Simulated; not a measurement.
# ZrC/YN/ZrC: conductance against the thickness of the layer, part 3 of 6

Wanted: T(E), the conductance and its decay constant for ZrC/YN/ZrC. Both electrodes are ZrC rock salt(111); the barrier is YN rock salt(111) (Y and Y faces). In the first transport cell, after relaxation, the nearest pair of electrode and barrier is C–Y at 2.27 Å, along the normal, at the lower face and C–Y at 2.27 Å, along the normal, at the upper one. All share a net of side 3.33 Å, which strains the lower electrode by +0.0 % and the barrier by -4.1 %, against typed lattice constants near PBE's. The first steps treat the bulk electrodes alone.

PBE DFT, plane waves, PAW files (the session's first sound run).

So far. Step 3 (Relaxing the interfaces): The largest force component on a free atom ends at 0.0095 eV/Å. At one or more of this run's solves the program warned of density in the dipole ramp over its bound, where dipole, forces and levels can be off.

### Step 4. Transmission over a wide range of energy

This step: PBE DFT, plane waves, PAW files; ballistic transmission by layer matching between semi-infinite leads.

System of this step: ZrC/YN/ZrC. The cell holds 37 atoms: 16 C, 14 Zr, 4 Y and 3 N. Cell: a = 3.330 Å, b = 3.330 Å, c = 64.281 Å, α = 90.0°, β = 90.0°, γ = 120.0°. Regions: left electrode, 15 atoms (8 C and 7 Zr); barrier, 7 atoms (4 Y and 3 N); right electrode, 15 atoms (8 C and 7 Zr). Vacuum lies along c.

The relaxed core is set between ideal electrode layers (this cell holds 7 atomic planes between the electrodes; where that differs from the relaxed slab, whole periods were copied in or cut out without a new relaxation), which the solver continues as semi-infinite leads. A wide energy window on a coarse mesh (12×12) shows where the Fermi level lies against the barrier's bands; the projected density of states shows how far the metals' states reach in.

Input file input.yaml:

```yaml
crystal:
  lattice:
    - [3.33, 0.0, 0.0]
    - [-1.665, 2.8838645946, 0.0]
    - [0.0, 0.0, 64.2807775191]
  atoms:
    - { symbol: C, position: [0.66666667, 0.33333333, 0.1088972516] }
    - { symbol: Zr, position: [0.0, 0.0, 0.130043818] }
    - { symbol: C, position: [0.33333333, 0.66666667, 0.1511903845] }
    - { symbol: Zr, position: [0.66666667, 0.33333333, 0.172336951] }
    - { symbol: C, position: [0.0, 0.0, 0.1934835175] }
    - { symbol: Zr, position: [0.33333333, 0.66666667, 0.2146300839] }
    - { symbol: C, position: [0.66666667, 0.33333333, 0.2357766504] }
    - { symbol: Zr, position: [0.0, 0.0, 0.2569232169] }
    - { symbol: C, position: [0.33333333, 0.66666667, 0.2780697834] }
    - { symbol: Zr, position: [0.66666667, 0.33333333, 0.2992163498] }
    - { symbol: C, position: [0.0, 0.0, 0.3203629163] }
    - { symbol: Zr, position: [0.33333333, 0.66666667, 0.3415094828] }
    - { symbol: C, position: [0.66666667, 0.33333333, 0.3626560492] }
    - { symbol: Zr, position: [0.0, 0.0, 0.3838026157] }
    - { symbol: C, position: [0.33333333, 0.66666667, 0.3989904421] }
    - { symbol: "Y", position: [0.33333333, 0.66666667, 0.4343678522] }
    - { symbol: "N", position: [0.66666667, 0.33333333, 0.4538020689] }
    - { symbol: "Y", position: [0.0, 0.0, 0.4782139706] }
    - { symbol: "N", position: [0.33333333, 0.66666667, 0.4999999688] }
    - { symbol: "Y", position: [0.66666667, 0.33333333, 0.521785944] }
    - { symbol: "N", position: [0.0, 0.0, 0.5461978577] }
    - { symbol: "Y", position: [0.33333333, 0.66666667, 0.5656320385] }
    - { symbol: C, position: [0.33333333, 0.66666667, 0.601009408] }
    - { symbol: Zr, position: [0.66666667, 0.33333333, 0.6161973843] }
    - { symbol: C, position: [0.0, 0.0, 0.6373439508] }
    - { symbol: Zr, position: [0.33333333, 0.66666667, 0.6584905172] }
    - { symbol: C, position: [0.66666667, 0.33333333, 0.6796370837] }
    - { symbol: Zr, position: [0.0, 0.0, 0.7007836502] }
    - { symbol: C, position: [0.33333333, 0.66666667, 0.7219302166] }
    - { symbol: Zr, position: [0.66666667, 0.33333333, 0.7430767831] }
    - { symbol: C, position: [0.0, 0.0, 0.7642233496] }
    - { symbol: Zr, position: [0.33333333, 0.66666667, 0.7853699161] }
    - { symbol: C, position: [0.66666667, 0.33333333, 0.8065164825] }
    - { symbol: Zr, position: [0.0, 0.0, 0.827663049] }
    - { symbol: C, position: [0.33333333, 0.66666667, 0.8488096155] }
    - { symbol: Zr, position: [0.66666667, 0.33333333, 0.869956182] }
    - { symbol: C, position: [0.0, 0.0, 0.8911027484] }
kpoints:
  mp_grid: { grid: [12, 12, 1] }
scf:
  occupations: { method: fermi_dirac, width: 0.1 }
  max_iter: 150
hamiltonian:
  xc: pbe
output:
  transmission:
    kmesh: [12, 12]
    e_range: [-2, 3]
    de: 0.1
    leads: [[6, 8], [29, 31]]
  dos: { projected: true, e_range: [-6, 5], de: 0.05 }
  write_potential: true
  write_density: true
  volumetric_format: npy
  elf: true
```

Started as:

```
$ dft run input.yaml --threads 4 --pin off --max-ram 10240MiB --backend cpu --events-out ev --progress --plain --runs-dir out
```

Numbers of over 12 decimals in the logs are rounded to 6 here.

Log:

```text
Warning: the atoms were moved onto the symmetric positions of the space group found under crystal.symmetry.tolerance 1.0e-5 (fractional; no operation is sought that the atoms, as they stand in a round, miss by more than twice it, and no atom is moved by as much as it), and the run uses the moved positions. Before a round's move an operation carried an atom to 8.07e-6 Å from where it should land, the largest such dist [...]
[...]
Crystal: 37 atoms, lattice volume = 617.306 Å³
Basis set: ecut = 420 eV, 12239 PW (Γ)
Bands: 183, of which v1, the nominal top of the filled ones, is band 146 counted from 1 (145 counted from 0)
Symmetry: 12 space group operations
[...]
k-points: 19 of 144
[...]
SCF iter   1: F=—  HF=-79156.618054 eV  |F-HF|=—  |Δ(HF+E_count)|=         —  Δρ=6.30e-3  dr2=9.55e0  ethr=1.77e-3  ⟨swp⟩=5.9  Hψ=14229  notcnv=0  defer=101
[...]
SCF iter  10: F=-79156.509587 eV  HF=-79156.509587 eV  |F-HF|=2.10e-8  |Δ(HF+E_count)|=   2.72e-8  Δρ=1.64e-6  dr2=3.45e-8  ethr=3.44e-11  ⟨swp⟩=14.5  Hψ=11989  notcnv=0
SCF 1 converged in 10 iterations: F = -79156.509587 eV  dr2 = 3.45e-8
[...]
transmission: 128 of 1273 steps passed
transmission: 255 of 1273 steps passed
[...]
transmission: 1273 of 1273 steps passed
WARN: The output density's exchange-correlation potential varies sharply where the density is thin. Do not read a vacuum level from v_tot or v_xc, or from such a field of the output density. On a cell that repeats whose density bears no net charge and no dipole along the vacuum's axis use v_es (v_loc + v_h of the components); under efield.dipole_correction with no amplitude use v_es + v_field, which holds any externa [...]
SCF converged after 10 iterations
Free energy (F): -79156.509587 eV
[...]
Internal energy: -79156.076518 eV  (E = F + TS)
E sigma→0 (E₀):  -79156.293052 eV
Entropy (-TS):   -0.433069 eV (-11.705 meV/atom)
Fermi energy:    9.902465 eV
[...]
--- Band table (eV; the first three rows and the last of 19) ---
  k-point 0: bands = [... 142 lower, 10.6010, 10.6923, 10.7824, 10.9665, 10.9665, 10.9668, 10.9668, 11.2543, ... 33 higher]
  k-point 1: bands = [... 142 lower, 10.3388, 10.3392, 10.4213, 10.4214, 10.6802, 10.6839, 10.8114, 11.0462, ... 33 higher]
  k-point 2: bands = [... 142 lower, 9.8981, 9.9020, 10.1123, 10.1123, 10.1944, 10.2021, 10.5084, 10.6342, ... 33 higher]
  k-point 18: bands = [... 142 lower, 9.2918, 9.2966, 9.5213, 9.5213, 9.6592, 9.6592, 11.4621, 11.4621, ... 33 higher]
--- Transmission ---
  basis      : 85 plane waves across, 67 finite elements along
  points     : 19, standing for a mesh of 12 x 12
  energies   : 51 from -2.000000 to 3.000000 eV about the Fermi level, 0.100000 eV apart; the leads are filled to 0.000000 eV, and channels, transmission and decay are at 0.000000 eV
  crystal 0  : Zr1C1, at the sites [6, 8], period 2.7186 Å, over 19.03 Å; its Hamiltonian steps by up to 56.2 meV: too much for a lead, lay more layers or, if its atoms are ordered, name the step of that order
    offset         : up to 0.0000 Å between an atom of the period and one for which it stands
    channels       : 2.500000e-1 a spin
    conductance    : none, the energies end too early or step too widely for 300 K: set another output.transmission.e_range or a lower de, or, where they end at an eighth of basis.ecutwfc, a higher one
    slowest decay  : 0.0441 /Å at (0.1667, 0.0000)
[...]
channels       : 2.500000e-1 a spin
[...]
slowest decay  : 0.0455 /Å at (0.1667, 0.0000)
  junction   : crystal 0 to crystal 1, 16.37 to 47.62 Å
    transmission   : 3.959362e-2 a spin
[...]
```

Elapsed: 2.8 min, on 4 threads of Arm Neoverse V2, shared host; peak memory 4.2 GiB; 9.6 min of CPU time.

This step gave:

| Property | Result |
| --- | --- |
| free energy | -79156.5096 eV |
| Fermi energy | 9.902 eV |
| level to which the leads are filled | 0 eV from the Fermi level |
| transmission at the Fermi level (a spin, zone mean) | 0.03959 |
| channels of the lower lead | 0.25 |
| channels of the upper lead | 0.25 |
| potential step in the lower lead | 56.2 meV |
| potential step in the upper lead | 50.4 meV |

One spin. The transmission, zone mean by energy, zero at the Fermi level:

energy (eV), transmission, zone mean and a bar:
```
    -2.00      0.002 
    -1.90      0.001 
    -1.70      0.000 
    -1.60      0.000 
    -1.50      0.000 
    -1.30      0.003 
    -1.20      0.001 
    -1.10      0.000 
    -0.90      0.001 
    -0.80      0.008 
    -0.60      0.017 #
    -0.50      0.088 ####
    -0.40      0.003 
    -0.20      0.001 
    -0.10      0.004 
     0.00      0.040 ##
     0.20      0.007 
     0.30      0.006 
     0.40      0.006 
     0.60      0.084 ####
     0.70      0.075 ###
     0.80      0.175 ########
     0.90      0.315 ##############
     1.00      0.246 ###########
     1.10      0.152 #######
     1.20      0.142 ######
     1.40      0.305 #############
     1.50      0.325 ##############
     1.60      0.370 ################
     1.80      0.621 ###########################
     1.90      0.659 #############################
     2.10      0.585 ##########################
     2.20      0.599 ##########################
     2.30      0.569 #########################
     2.50      0.651 #############################
     2.60      0.682 ##############################
     2.70      0.649 #############################
     2.90      0.559 #########################
     3.00      0.552 ########################
```

One spin. The open channels, zone mean by energy, zero at the Fermi level:

| energy (eV) | lower lead | upper lead |
| --- | --- | --- |
| -2.00 | 1.94 | 1.94 |
| -1.80 | 1.69 | 1.69 |
| -1.50 | 1.42 | 1.42 |
| -1.30 | 1.21 | 1.21 |
| -1.00 | 1 | 1 |
| -0.80 | 0.833 | 0.833 |
| -0.60 | 0.667 | 0.667 |
| -0.30 | 0.458 | 0.458 |
| -0.10 | 0.292 | 0.292 |
| 0.00 | 0.25 | 0.25 |
| 0.10 | 0.375 | 0.375 |
| 0.40 | 0.458 | 0.458 |
| 0.60 | 0.542 | 0.542 |
| 0.90 | 0.792 | 0.792 |
| 1.10 | 0.958 | 0.958 |
| 1.30 | 1 | 1 |
| 1.60 | 1.21 | 1.21 |
| 1.80 | 1.29 | 1.29 |
| 2.00 | 1.29 | 1.29 |
| 2.30 | 1.46 | 1.46 |
| 2.50 | 1.5 | 1.5 |
| 2.80 | 1.68 | 1.68 |
| 3.00 | 1.97 | 1.97 |

Transmission over k1 and k2. At 0.0000 eV from the Fermi level; zeros and values more than six decades under the largest are shown at that floor.

log10 of the mean of each cell; the least values stand at a floor. Values, 12 rows by 12 columns:
```
-6.0 -2.3 -6.0 -6.0 -6.0 -6.0 -2.3 -6.0 -6.0 -6.0 -6.0 -6.0
-6.0 -6.0 -2.2 -6.0 -6.0 -6.0 -2.2 -6.0 -6.0 -6.0 -6.0 -6.0
-6.0 -6.0 -6.0  0.0 -6.0 -6.0  0.0 -6.0 -6.0 -6.0 -6.0 -6.0
-6.0 -6.0 -6.0 -6.0 -6.0 -6.0 -6.0 -6.0 -6.0 -6.0 -6.0 -6.0
-6.0 -6.0 -6.0 -6.0 -6.0 -5.0 -5.0 -6.0 -6.0 -6.0 -6.0 -6.0
-4.8 -2.3 -2.2  0.0 -6.0 -5.0 -3.0 -5.0 -6.0  0.0 -2.2 -2.3
-6.0 -6.0 -6.0 -6.0 -6.0 -6.0 -5.0 -5.0 -6.0 -6.0 -6.0 -6.0
-6.0 -6.0 -6.0 -6.0 -6.0 -6.0 -6.0 -6.0 -6.0 -6.0 -6.0 -6.0
-6.0 -6.0 -6.0 -6.0 -6.0 -6.0  0.0 -6.0 -6.0  0.0 -6.0 -6.0
-6.0 -6.0 -6.0 -6.0 -6.0 -6.0 -2.2 -6.0 -6.0 -6.0 -2.2 -6.0
-6.0 -6.0 -6.0 -6.0 -6.0 -6.0 -2.3 -6.0 -6.0 -6.0 -6.0 -2.3
-4.8 -6.0 -6.0 -6.0 -6.0 -6.0 -4.8 -6.0 -6.0 -6.0 -6.0 -6.0
```
Columns: k1 (b1) from -0.5 to 0.417; rows upwards: k2 (b2) from -0.5 to 0.417.

Open channels of the lower lead over k1 and k2. At 0.0000 eV from the Fermi level.

Values, 12 rows by 12 columns:
```
0.00 1.00 0.00 0.00 0.00 0.00 1.00 0.00 0.00 0.00 0.00 0.00
0.00 0.00 1.00 0.00 0.00 0.00 1.00 0.00 0.00 0.00 0.00 0.00
0.00 0.00 0.00 1.00 0.00 0.00 1.00 0.00 0.00 0.00 0.00 0.00
0.00 0.00 0.00 0.00 0.00 0.00 0.00 0.00 0.00 0.00 0.00 0.00
0.00 0.00 0.00 0.00 0.00 2.00 2.00 0.00 0.00 0.00 0.00 0.00
1.00 1.00 1.00 1.00 0.00 2.00 3.00 2.00 0.00 1.00 1.00 1.00
0.00 0.00 0.00 0.00 0.00 0.00 2.00 2.00 0.00 0.00 0.00 0.00
0.00 0.00 0.00 0.00 0.00 0.00 0.00 0.00 0.00 0.00 0.00 0.00
0.00 0.00 0.00 0.00 0.00 0.00 1.00 0.00 0.00 1.00 0.00 0.00
0.00 0.00 0.00 0.00 0.00 0.00 1.00 0.00 0.00 0.00 1.00 0.00
0.00 0.00 0.00 0.00 0.00 0.00 1.00 0.00 0.00 0.00 0.00 1.00
1.00 0.00 0.00 0.00 0.00 0.00 1.00 0.00 0.00 0.00 0.00 0.00
```
Columns: k1 (b1) from -0.5 to 0.417; rows upwards: k2 (b2) from -0.5 to 0.417.

Projected DOS an atom over height of the atomic layer and energy from the Fermi level. Layers: C Zr C Zr C Zr C Zr C Zr C Zr C Zr C Y N Y N Y N Y C Zr C Zr C Zr C Zr C Zr C Zr C Zr C; projections on atoms miss part of the total, and the computed bands can run out at the top of the range; a column is the mean of 3 neighbouring layers, the last of those left over.

Ten even steps from '_' (0.00 states/eV) to '@' (2.22 states/eV), each cell a mean:
```
..::..::..____....::..::__
..--::--..::..::::--::--__
::--::--..::::::..--::--__
::::..::..::..::..::..::__
..::..::..::..::..::..::__
..::..::__::..............
__......__..__............
__......__::__............
..________::....__..____::
==______..____....____..@@
--____..::____::..____..**
::__....--..__--........==
::..::....____......::..--
----------____::--------==
++##@@%%**..::==@@%%%%##::
--==------==##------====..
........::**%%::::....::__
..::::::::--==..::::::::__
__......__::--..........__
__________..::____________
__________________________
__________________________
```
Columns: height of the atomic layer (Å) from 8.36 to 57.3 (not evenly spaced); rows upwards: energy from the Fermi level (eV) from -6 to 5.

Valence density in the ca plane at fractional y = 0.667, with atoms of C and Zr and Y and N within 0.2 Å of it. It is the smooth field of the valence electrons, not physical close to the nuclei.

Ten even steps from '0' (0.1 e/Å³) to '9' (3.9 e/Å³), each cell a mean:
```
10000001000000000000000110000000000001110000
10000011100000000000000111010000000101110000
00000000000000000000000100000000000000000000
00111000000001221000111000000123200000000111
01454100000014774101332100000389620000001232
02687200000017996212443100001699930000002343
02576200000016886112343100001599820000001343
01232100000002552001221000000256310000001221
00000000000000110000000000000011000000000000
```
Columns run along c (16.0 Å, from fractional 0.48 to 0.73 of the cell), rows up along a (3.3 Å). Atoms in or near the plane, at fractional coordinates: N at (0.50, 0.33), Y at (0.57, 0.33), C at (0.60, 0.33), Zr at (0.66, 0.33), C at (0.72, 0.33).

ELF in the ca plane at fractional y = 0.667, with atoms of C and Zr and Y and N within 0.2 Å of it. It is the smooth field of the valence electrons, not physical close to the nuclei.

Values, 5 rows by 16 columns, each cell a mean:
```
0.27 0.44 0.53 0.25 0.66 0.30 0.20 0.23 0.10 0.23 0.63 0.27 0.31 0.13 0.31 0.27
0.19 0.39 0.36 0.25 0.49 0.21 0.29 0.50 0.17 0.30 0.43 0.18 0.22 0.43 0.23 0.19
0.35 0.22 0.44 0.67 0.23 0.24 0.66 0.68 0.52 0.76 0.23 0.12 0.48 0.70 0.48 0.12
0.45 0.19 0.49 0.57 0.23 0.29 0.62 0.60 0.57 0.72 0.27 0.14 0.58 0.55 0.59 0.14
0.18 0.33 0.32 0.44 0.34 0.19 0.47 0.66 0.31 0.50 0.27 0.14 0.26 0.66 0.25 0.13
```
Columns run along c (16.0 Å, from fractional 0.29 to 0.54 of the cell), rows up along a (3.3 Å). Atoms in or near the plane, at fractional coordinates: Zr at (0.34, 0.33), C at (0.40, 0.33), Y at (0.43, 0.33), N at (0.50, 0.33).

Electrostatic potential energy in the ca plane at fractional y = 0.667, with atoms of C and Zr and Y and N within 0.2 Å of it. With pseudopotentials it is smooth inside the atoms' cores, unlike the true potential.

Ten even steps from '0' (-51 eV) to '9' (12 eV), each cell a mean:
```
99999999998778999999999999877789998778999999
99999999998778999999999999876789998768999999
99998899998888999998889999987899998878999988
99865689999998899986557899998999899989999865
98620158999996358973114799999985369999999631
98400038999982017851002699999971038999998510
98500048999994027861003799999982149999998520
99742368999998689974235899999997789999999742
99987889999889999998778999988899999888999987
```
Columns run along c (16.0 Å, from fractional 0.32 to 0.57 of the cell; values clipped at the 3rd and 97th percentile), rows up along a (3.3 Å). Atoms in or near the plane, at fractional coordinates: Zr at (0.34, 0.33), C at (0.40, 0.33), Y at (0.43, 0.33), N at (0.50, 0.33), Y at (0.57, 0.33).

At the Fermi level the transmission is 0.040, as a zone mean for one spin on this coarse mesh. At the Fermi level the layers of this cell's barrier hold from 0.027 to 0.26 states an eV and atom. In the worse lead the potential repeats within 56 meV, which the program flags as too much for a lead, so G carries that doubt.

(Continued in part 4 of 6.)

[Logs are printed without paths, hosts, clocks, repeated set-up lines and the standing remarks that a program may print on its own settings, such as how far it seeks lower states.]

[Hosts, paths, dates, database ids (printed as entryN), source tags and the programs' standing remarks are cut or masked in the printed files.]
